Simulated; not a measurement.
## Scatterers in a linear Cu chain

Wanted: T(E), conductance and thermopower of the chain with each of a few defects.

Program: an electronic-structure code. Level of theory: DFT LDA, plane waves, PAW; relaxation of a chain's period, in the first sound run; inputs show where later runs differ. Results are calculated unless marked as measured.

## 1. The starting structure

The cell holds 1 atom: 1 Cu. Cell: a = 7.500 Å, b = 7.500 Å, c = 2.455 Å, α = 90.0°, β = 90.0°, γ = 90.0°. Vacuum lies along a and b. The structure's axis is c.

## 2. The relaxed wire

Band widths follow the bond lengths, so the chain is relaxed first. The atoms and the third cell vector are free; the box across stays fixed as vacuum. Moments are seeded so that a magnetic state can form if it lies lower. A Fermi-Dirac smearing is set since the result may be a metal. The pressure printed is a third of the stress's trace over the whole box, vacuum included; only the stress along the axis is relaxed.

input.yaml reads:

```yaml
crystal:
  lattice:
    - [7.5, 0.0, 0.0]
    - [0.0, 7.5, 0.0]
    - [0.0, 0.0, 2.4552]
  atoms:
    - { symbol: Cu, position: [0.5, 0.5, 0.0], spin: 0.5 }
magnetization:
  spin_polarized: true
kpoints:
  mp_grid: { grid: [1, 1, 33] }
scf:
  occupations: { method: fermi_dirac, width: 0.05 }
hamiltonian:
  xc: lda
relax:
  cell: { fix: [a, b, alpha, beta, gamma] }
  max_steps: 60
```

Started as:

```bash
$ dft run input.yaml --threads 4 --pin off --max-ram 8192MiB --backend cpu --events-out ev --progress --plain --runs-dir out
```

Numbers of over 12 decimals in the logs are rounded to 6 here.

What it wrote:

```text
Engine: dft, x86_64-unknown-linux-gnu
Pseudopotentials: kind: paw
Pseudopotential: Cu, paw, valence charge 19, recommended cutoff 420 eV (normal), Cu.paw
Functional definition: SPW92
  exchange = slater_x
  correlation = pw_c
Crystal: 1 atoms, lattice volume = 138.105 Å³
Basis set: ecut = 420 eV, 2681 PW (Γ)
Bands: 14, of which v1, the nominal top of the filled ones, is band 10 counted from 1 (9 counted from 0)
Symmetry: 16 space group operations
Space group: P4/mmm (ITA 123), of the structure as read, at distance tolerance 5.2e-5 Å
Magnetic group: BNS 123.339 (UNI 999), of the structure as read, at distance tolerance 5.2e-5 Å
k-points: 17 of 33
Non-local potential: Cu, projectors of the file, l = 0: 3, l = 1: 2, l = 2: 3, l = 3: 1
PAW form: soft (Blöchl's): semilocal exchange-correlation on the pseudo side does not see the compensation charge
PAW frozen core: Cu, regenerated for the run's functional, and the local potential with it (the file was generated under x = pbe(κ = 0.804, μ = 0.219515), c = pbe(β = 0.066725))
PAW one-centre angular grid: Cu, 590 points (default); XC on 64 Gauss nodes
Initial density: superposition of atomic densities (neutral atoms: chi_scale 0, normalization atom)
Starting moments: Σ|m| = 0.5 μB on 1 of 1 site
Initial wavefunctions: pseudopotential atomic-orbital guess
Functional: x = slater, c = lda
SCF iter   1: F=—  HF=-6553.202377 eV  |F-HF|=—  |Δ(HF+E_count)|=         —  Δρ=3.08e-2 (↑3.08e-2 ↓2.16e-2)  dr2=2.26e0  dr2_m=4.34e-2  M=0.345 μB ∫|m|=0.356 μB  β_m=0.30  ethr=3.10e-3  ⟨swp⟩=4.9  Hψ=2693  notcnv=0
preconditioner: auto → LDOS  [metal: Δε(μ)=0.044 eV  Ē_g=6.045 eV  σ=0.050 eV  W_gap=0.22  n_scr=20 (ndim 8)  ℏωp=10.5 eV  f_vac=0.741  D(μ)=2.74/eV (n_scr^D=20)]
spin=Collinear: LDOS preconditioning applied to the charge; magnetization (m = ρ↑ − ρ↓) channel mixes plain (no charge-response kernel on spin).
SCF iter   2: F=—  HF=-6552.961695 eV  |F-HF|=—  |Δ(HF+E_count)|=   2.41e-1  Δρ=1.77e-2 (↑1.77e-2 ↓5.25e-3)  dr2=2.25e-1  dr2_m=1.46e-1  M=0.170 μB ∫|m|=0.194 μB  β_m=0.30  ethr=3.10e-3  ⟨swp⟩=2.0  Hψ=1063  notcnv=0  defer=6
SCF iter   3: F=—  HF=-6552.954043 eV  |F-HF|=—  |Δ(HF+E_count)|=   7.65e-3  Δρ=1.32e-2 (↑1.32e-2 ↓4.85e-3)  dr2=1.06e-1  dr2_m=9.56e-2  M=0.149 μB ∫|m|=0.168 μB  β_m=0.30  ethr=1.19e-3  ⟨swp⟩=1.0  Hψ=470  notcnv=0  defer=6
SCF iter   4: F=—  HF=-6552.951182 eV  |F-HF|=—  |Δ(HF+E_count)|=   2.86e-3  Δρ=8.58e-3 (↑8.40e-3 ↓8.58e-3)  dr2=8.01e-3  dr2_m=8.97e-2  M=0.108 μB ∫|m|=0.115 μB  β_m=0.30  ethr=5.56e-4  ⟨swp⟩=1.4  Hψ=505  notcnv=0  defer=6
SCF iter   5: F=—  HF=-6552.963327 eV  |F-HF|=—  |Δ(HF+E_count)|=   1.21e-2  Δρ=7.90e-3 (↑6.48e-3 ↓7.90e-3)  dr2=1.94e-3  dr2_m=6.53e-2  M=0.079 μB ∫|m|=0.087 μB  β_m=0.30  ethr=4.22e-5  ⟨swp⟩=2.4  Hψ=794  notcnv=0  defer=6
SCF iter   6: F=—  HF=-6552.966914 eV  |F-HF|=—  |Δ(HF+E_count)|=   3.59e-3  Δρ=6.33e-3 (↑4.85e-3 ↓6.33e-3)  dr2=2.16e-3  dr2_m=3.95e-2  M=0.067 μB ∫|m|=0.076 μB  β_m=0.30  ethr=1.02e-5  ⟨swp⟩=1.8  Hψ=504  notcnv=0  defer=6
SCF iter   7: F=—  HF=-6552.968888 eV  |F-HF|=—  |Δ(HF+E_count)|=   1.97e-3  Δρ=4.26e-3 (↑4.26e-3 ↓3.32e-3)  dr2=8.55e-4  dr2_m=1.82e-2  M=0.073 μB ∫|m|=0.078 μB  β_m=0.30  ethr=1.02e-5  ⟨swp⟩=2.1  Hψ=719  notcnv=0  defer=6
SCF iter   8: F=—  HF=-6552.969859 eV  |F-HF|=—  |Δ(HF+E_count)|=   9.72e-4  Δρ=3.60e-3 (↑3.06e-3 ↓3.60e-3)  dr2=2.81e-4  dr2_m=1.40e-2  M=0.058 μB ∫|m|=0.064 μB  β_m=0.30  ethr=4.50e-6  ⟨swp⟩=1.5  Hψ=585  notcnv=0  defer=6
SCF iter   9: F=—  HF=-6552.970586 eV  |F-HF|=—  |Δ(HF+E_count)|=   7.27e-4  Δρ=2.88e-3 (↑2.40e-3 ↓2.88e-3)  dr2=2.22e-4  dr2_m=8.79e-3  M=0.052 μB ∫|m|=0.057 μB  β_m=0.30  ethr=1.48e-6  ⟨swp⟩=1.6  Hψ=556  notcnv=0  defer=6
Mixer restart at iter 9: flushing history
spin-set hold released at iteration 9 (site moments contracting): the magnetisation degrees of freedom join the quasi-Newton model from the next iteration; the mixer history was flushed
SCF iter  10: F=—  HF=-6552.971044 eV  |F-HF|=—  |Δ(HF+E_count)|=   4.58e-4  Δρ=2.27e-3 (↑1.95e-3 ↓2.27e-3)  dr2=1.19e-4  dr2_m=5.63e-3  M=0.047 μB ∫|m|=0.052 μB  β_m=0.54  ethr=1.17e-6  ⟨swp⟩=1.6  Hψ=561  notcnv=0  defer=6
SCF iter  11: F=—  HF=-6552.971979 eV  |F-HF|=—  |Δ(HF+E_count)|=   9.35e-4  Δρ=1.02e-3 (↑4.55e-4 ↓1.02e-3)  dr2=2.90e-4  dr2_m=6.80e-4  M=0.022 μB ∫|m|=0.025 μB  β_m=0.53  ethr=6.28e-7  ⟨swp⟩=2.0  Hψ=710  notcnv=0  defer=6
SCF iter  12: F=—  HF=-6552.972052 eV  |F-HF|=—  |Δ(HF+E_count)|=   7.32e-5  Δρ=3.74e-4 (↑3.74e-4 ↓2.63e-4)  dr2=1.03e-5  dr2_m=1.27e-4  M=0.013 μB ∫|m|=0.015 μB  β_m=0.76  ethr=6.28e-7  ⟨swp⟩=2.2  Hψ=725  notcnv=0  defer=6
SCF iter  13: F=—  HF=-6552.972106 eV  |F-HF|=—  |Δ(HF+E_count)|=   5.36e-5  Δρ=1.92e-4 (↑1.92e-4 ↓6.26e-5)  dr2=1.51e-5  dr2_m=2.00e-5  M=0.006 μB ∫|m|=0.006 μB  β_m=0.88  ethr=5.42e-8  ⟨swp⟩=2.0  Hψ=725  notcnv=0  defer=6
SCF iter  14: F=—  HF=-6552.972119 eV  |F-HF|=—  |Δ(HF+E_count)|=   1.31e-5  Δρ=1.02e-4 (↑1.02e-4 ↓7.53e-5)  dr2=2.75e-5  dr2_m=2.36e-7  M=0.001 μB ∫|m|=0.001 μB  β_m=0.72  ethr=5.42e-8  ⟨swp⟩=2.1  Hψ=613  notcnv=0  defer=6
SCF iter  15: F=—  HF=-6552.972115 eV  |F-HF|=—  |Δ(HF+E_count)|=   3.75e-6  Δρ=1.95e-5 (↑1.95e-5 ↓1.04e-5)  dr2=1.16e-7  dr2_m=2.79e-7  M=0.001 μB ∫|m|=0.001 μB  β_m=0.81  ethr=5.42e-8  ⟨swp⟩=2.0  Hψ=644  notcnv=0  defer=6
SCF iter  16: F=—  HF=-6552.972115 eV  |F-HF|=—  |Δ(HF+E_count)|=   1.31e-7  Δρ=2.37e-6 (↑2.37e-6 ↓2.15e-6)  dr2=6.63e-10  dr2_m=6.33e-9  M=0.000 μB ∫|m|=0.000 μB  β_m=0.90  ethr=5.26e-10  ⟨swp⟩=3.5  Hψ=1324  notcnv=0
SCF iter  17: F=—  HF=-6552.972115 eV  |F-HF|=—  |Δ(HF+E_count)|=   3.86e-9  Δρ=3.34e-7 (↑3.34e-7 ↓5.67e-8)  dr2=1.27e-10  dr2_m=2.90e-11  M=-0.000 μB ∫|m|=0.000 μB  β_m=0.86  ethr=3.49e-12  ⟨swp⟩=3.0  Hψ=1125  notcnv=0
SCF iter  18: F=-6552.972115 eV  HF=-6552.972115 eV  |F-HF|=9.09e-13  |Δ(HF+E_count)|=  9.09e-13  Δρ=5.62e-8 (↑5.62e-8 ↓8.24e-9)  dr2=2.15e-12  dr2_m=1.23e-12  M=-0.000 μB ∫|m|=0.000 μB  ethr=1.00e-12  ⟨swp⟩=2.0  Hψ=881  notcnv=0
WARN: the starting moments were not kept: the SCF closed with an absolute magnetisation of 1.3e-6 μB, where they sum to 0.5 μB in size (1 site). That is at most 0.1 of that sum. Measured as dr2_m measures the in/out step, that magnetisation stands 4.0e-12 eV from none, at or under the dr2_threshold of 1.0e-7 eV: it is no larger than a step whose dr2_m would equal this threshold. The system may hold no moment; this SC [...]
SCF 1 converged in 18 iterations: F = -6552.972115 eV  dr2 = 2.15e-12
[...]
iter 10 did not close the SCF: its close was put off for a magnetic moment that had not settled (scf_convergence_deferred on its scf_iter line)
SCF iter  10: F=-6553.117302 eV  HF=-6553.117302 eV  |F-HF|=2.31e-9  |Δ(HF+E_count)|=   2.02e-8  Δρ=1.84e-6 (↑1.03e-6 ↓1.84e-6)  dr2=9.05e-9  dr2_m=4.45e-10  M=0.000 μB ∫|m|=0.000 μB  β_m=0.94  ethr=1.98e-10  ⟨swp⟩=3.9  Hψ=1364  notcnv=0
iter 11 did not close the SCF: its close was put off for a magnetic moment that had not settled (scf_convergence_deferred on its scf_iter line)
SCF iter  11: F=-6553.117302 eV  HF=-6553.117302 eV  |F-HF|=1.83e-10  |Δ(HF+E_count)|=   2.38e-9  Δρ=5.39e-7 (↑5.39e-7 ↓1.13e-7)  dr2=6.66e-10  dr2_m=7.66e-11  M=0.000 μB ∫|m|=0.000 μB  β_m=0.97  ethr=4.76e-11  ⟨swp⟩=2.1  Hψ=1504  notcnv=0
SCF iter  12: F=-6553.117302 eV  HF=-6553.117302 eV  |F-HF|=1.82e-12  |Δ(HF+E_count)|=  3.18e-11  Δρ=4.36e-8 (↑3.10e-8 ↓4.36e-8)  dr2=3.41e-12  dr2_m=9.88e-13  M=0.000 μB ∫|m|=0.000 μB  ethr=3.51e-12  ⟨swp⟩=1.7  Hψ=1350  notcnv=0
the starting moments were not kept: the SCF closed with an absolute magnetisation of 3.8e-6 μB, where they sum to 0.5 μB in size (1 site). That is at most 0.1 of that sum. Measured as dr2_m measures the in/out step, that magnetisation stands 3.0e-11 eV from none, at or under the dr2_threshold of 1.0e-7 eV: it is no larger than a step whose dr2_m would equal this threshold.
SCF 3 converged in 12 iterations: F = -6553.117302 eV  dr2 = 3.41e-12
relax step   3: F+E_penalty+E_count = -6553.11730215 eV  Δ(F+E_penalty+E_count) = -6.408e-2 eV  max|allowed force component| = 0.000e0 eV/Å  Δτ_max = 0.0000 Å  P = -0.270 GPa  Ω = 126.417 Å³  energy of the carried Pulay correction = +7.964e-4 eV  fix = [a, b, alpha, beta, gamma]  reactions: a -0.095, b -0.095 GPa  (12 SCF iters, dr2 threshold 1.00e-7 eV, accepted)
[...]
relax step   4: F+E_penalty+E_count = -6553.12031438 eV  Δ(F+E_penalty+E_count) = -3.012e-3 eV  max|allowed force component| = 0.000e0 eV/Å  Δτ_max = 0.0000 Å  P = +0.037 GPa  Ω = 123.848 Å³  energy of the carried Pulay correction = +9.781e-4 eV  fix = [a, b, alpha, beta, gamma]  reactions: a -0.094, b -0.094 GPa  (11 SCF iters, dr2 threshold 1.00e-7 eV, accepted)
[...]
relax step   5: F+E_penalty+E_count = -6553.12097951 eV  Δ(F+E_penalty+E_count) = -6.651e-4 eV  max|allowed force component| = 0.000e0 eV/Å  Δτ_max = 0.0000 Å  P = -0.058 GPa  Ω = 124.583 Å³  energy of the carried Pulay correction = +9.259e-4 eV  fix = [a, b, alpha, beta, gamma]  reactions: a -0.094, b -0.094 GPa  (10 SCF iters, dr2 threshold 1.00e-7 eV, accepted)
Initial wavefunctions: pseudopotential atomic-orbital guess (no wavefunctions were taken with the density)
iter 1 solved again at ethr=2.82e-7 eV; its pass at ethr=3.10e-3 eV (dr2=5.35e-5 eV) is discarded
SCF iter   1: F=—  HF=-6553.120207 eV  |F-HF|=—  |Δ(HF+E_count)|=         —  Δρ=4.65e-5 (↑4.65e-5 ↓4.65e-5)  dr2=1.30e-6  dr2_m=4.53e-12  M=0.000 μB ∫|m|=0.000 μB  β_m=0.30  ethr=2.82e-7  ⟨swp⟩=3.1  Hψ=3946  notcnv=0
preconditioner: auto → LDOS  [metal: Δε(μ)=0.109 eV  Ē_g=7.430 eV  σ=0.050 eV  W_gap=0.49  n_scr=20 (ndim 8)  ℏωp=11.0 eV  f_vac=0.757  D(μ)=1.75/eV (n_scr^D=8)]
spin=Collinear: LDOS preconditioning applied to the charge; magnetization (m = ρ↑ − ρ↓) channel mixes plain (no charge-response kernel on spin).
SCF iter   2: F=—  HF=-6553.120210 eV  |F-HF|=—  |Δ(HF+E_count)|=   3.34e-6  Δρ=4.37e-5 (↑4.37e-5 ↓4.37e-5)  dr2=4.72e-6  dr2_m=3.79e-12  M=0.000 μB ∫|m|=0.000 μB  β_m=0.30  ethr=6.86e-9  ⟨swp⟩=2.2  Hψ=732  notcnv=0
SCF iter   3: F=—  HF=-6553.120210 eV  |F-HF|=—  |Δ(HF+E_count)|=   5.07e-8  Δρ=2.94e-5 (↑2.94e-5 ↓2.94e-5)  dr2=2.08e-6  dr2_m=3.45e-12  M=0.000 μB ∫|m|=0.000 μB  β_m=0.63  ethr=6.86e-9  ⟨swp⟩=1.0  Hψ=476  notcnv=0
SCF iter   4: F=—  HF=-6553.120210 eV  |F-HF|=—  |Δ(HF+E_count)|=   1.08e-8  Δρ=9.04e-6 (↑9.04e-6 ↓8.95e-6)  dr2=3.52e-7  dr2_m=2.42e-12  M=0.000 μB ∫|m|=0.000 μB  β_m=0.61  ethr=6.86e-9  ⟨swp⟩=1.0  Hψ=476  notcnv=0
SCF iter   5: F=—  HF=-6553.120210 eV  |F-HF|=—  |Δ(HF+E_count)|=   1.87e-8  Δρ=9.79e-7 (↑9.26e-7 ↓9.79e-7)  dr2=1.35e-9  dr2_m=1.85e-12  M=0.000 μB ∫|m|=0.000 μB  β_m=0.77  ethr=1.85e-9  ⟨swp⟩=1.9  Hψ=594  notcnv=0
SCF iter   6: F=—  HF=-6553.120210 eV  |F-HF|=—  |Δ(HF+E_count)|=   1.26e-9  Δρ=4.27e-7 (↑3.63e-7 ↓4.27e-7)  dr2=4.18e-10  dr2_m=1.38e-12  M=0.000 μB ∫|m|=0.000 μB  β_m=0.80  ethr=7.12e-12  ⟨swp⟩=1.3  Hψ=496  notcnv=0
SCF iter   7: F=-6553.120210 eV  HF=-6553.120210 eV  |F-HF|=7.28e-12  |Δ(HF+E_count)|=  1.36e-11  Δρ=3.81e-8 (↑2.36e-8 ↓3.81e-8)  dr2=3.78e-13  dr2_m=9.96e-13  M=0.000 μB ∫|m|=0.000 μB  ethr=1.00e-12  ⟨swp⟩=3.7  Hψ=1919  notcnv=0
the starting moments were not kept: the SCF closed with an absolute magnetisation of 3.2e-6 μB, where they sum to 0.5 μB in size (1 site). That is at most 0.1 of that sum.
SCF 6 converged in 7 iterations: F = -6553.120210 eV  dr2 = 3.78e-13
relax step   6: F+E_penalty+E_count = -6553.12020995 eV  Δ(F+E_penalty+E_count) = +7.696e-4 eV  max|allowed force component| = 0.000e0 eV/Å  Δτ_max = 0.0000 Å  P = -0.059 GPa  Ω = 124.583 Å³  fix = [a, b, alpha, beta, gamma]  reactions: a -0.094, b -0.094 GPa  stress off target by 1.00e-2 GPa on what of the cell is left free  SCF on the basis re-selected at this cell (its energy is not comparable with the rows above)  (7 SCF iters)
basis re-selected at this cell: Δ(F+E_penalty+E_count) = +7.696e-4 eV, ΔP = -0.002 GPa vs the last step (what re-selecting the basis moved, of the pressure what is left beyond the Pulay correction that the steps carried, after the strain that the cell walked since its last selection, with what the two solves' SCF thresholds leave and, on support functions, any second-order correction that the steps lacked; it is no measure of the basis error at this ecutwfc). The dense FFT grid was sized anew with the basis: this SCF ran on 54×54×15 points, the steps before it on 54×54×18, so part of this shift can come from that change (see relax.cell in the input reference). [rest of the remark cut]
SCF converged after 7 iterations
Magnetization: 0.0000 μB (9.5000 up, 9.5000 down)
Absolute magnetization: 0.0000 μB (∫|ρ↑−ρ↓|, with the PAW one-centre terms)
Spin contamination: 0.0000 ħ² per cell (⟨S²⟩ above its minimum at these occupations)
Per-site moments (μB) at R_I (Å): [(3.1082290847122397e-6, 0.913608)]
Free energy (F): -6553.120210 eV
Harris-Foulkes:  -6553.120210 eV  (|F-HF|=7.28e-12)
Internal energy: -6553.104964 eV  (E = F + TS)
E sigma→0 (E₀):  -6553.112587 eV
Entropy (-TS):   -0.015246 eV (-15.246 meV/atom)
Fermi energy:    -3.521204 eV
--- Per-component energies (eV) ---
  E_band       = -705.478443
  E_kinetic    = 300.915330
  E_local      = -9340.917297  (includes V_loc(G=0)·N_el)
  E_nonlocal   = 404.658079
  E_hartree    = 4254.930968
  E_xc         = -85.209408
  E_vxc        = -110.466162  (∫ρ·V_xc dr)
  E_paw        = -1602.732613  (= ΣΔE_a)
  E_vpaw       = -469.530508  (= ΣTr[D̂ρ^β])
  E_aug_tail   = 0.000220  (compensation charges beyond the density's cutoff)
  E_ewald      = -485.199902
  E_core_change = 0.449660  (= ΣΔE_core)
  E_smearing   = -0.015246  (= −TS)
  E_closure    = -0.000000  (closes the sum)
  Σ components = -6553.120210   (vs F -6553.120210, Δ=0.00e0)
--- Forces (eV/Å), atoms counted from 1 ---
  atom   1  Cu     0.00000000     0.00000000     0.00000000
  max |Σ_I F_I| component: 0.00e0 eV/Å
--- Stress (GPa, compression-positive) ---
       -0.093863       0.000000       0.000000
        0.000000      -0.093863       0.000000
        0.000000       0.000000       0.010005
  P = ⅓ Tr σ = -0.0592 GPa (-0.592 kbar)
--- Relaxed structure (5 steps of the walk, 5 accepted, 1 SCFs on fresh bases) ---
  F+E_penalty+E_count = -6553.12020995 eV   max|allowed force component| = 0.000e0 eV/Å   (the final SCF, on the basis selected at the relaxed cell)
  cell:  # Å, volume = 124.5830 Å³
    - [7.5, 0.0, 0.0]
    - [0.0, 7.5, 0.0]
    - [0.0, 0.0, 2.214808]
  atoms:
    - { symbol: Cu, position: [0.5, 0.5, 0.0] }
```

Wall time 7.8 s (4 threads of Intel Xeon Platinum 8259CL at 2.50GHz (Skylake/Cascade Lake), shared host); peak memory 0.44 GiB; 27 s of CPU time.

Step by step:

| step | energy less that of the first step (eV) | largest force component (eV/Å) | pressure (GPa) | volume (Å³) |
| --- | --- | --- | --- | --- |
| 1 | 0.0000 | 0.0000 | -1.04 | 138.10 |
| 2 | -0.0811 | 0.0000 | -0.81 | 133.15 |
| 3 | -0.1452 | 0.0000 | -0.27 | 126.42 |
| 4 | -0.1482 | 0.0000 | 0.04 | 123.85 |
| 5 | -0.1489 | 0.0000 | -0.06 | 124.58 |
| 6* | -0.1481 | 0.0000 | -0.06 | 124.58 |

Relaxation steps marked * repeat the geometry before them on a plane-wave basis chosen anew for their cell, so energy and pressure can jump there.

| cell as run | before | after | change |
| --- | --- | --- | --- |
| c (Å) | 2.455 | 2.215 | -9.8 % |

The relaxed structure:

```cif
data_structure
_symmetry_space_group_name_H-M 'P 1'
_symmetry_Int_Tables_number 1
_cell_length_a 7.5000
_cell_length_b 7.5000
_cell_length_c 2.2148
_cell_angle_alpha 90.000
_cell_angle_beta 90.000
_cell_angle_gamma 90.000
_cell_volume 124.58
loop_
_atom_site_label
_atom_site_type_symbol
_atom_site_fract_x
_atom_site_fract_y
_atom_site_fract_z
_atom_site_occupancy
Cu1 Cu 0.50000 0.50000 0.00000 1
```

This step gave:

```yaml
energy_at_zero_smearing: -6553.1126 eV
cell_length_along_the_wire: 2.215 Å
```

The cell's length comes to 2.215 Å with no moment.

[end of part 1 of 5]

[Logs are printed without paths, hosts, clocks, repeated set-up lines and the standing remarks that a program may print on its own settings, such as how far it seeks lower states.]

[Hosts, paths, dates, database ids (printed as entryN), source tags and the programs' standing remarks are cut or masked in the printed files.]
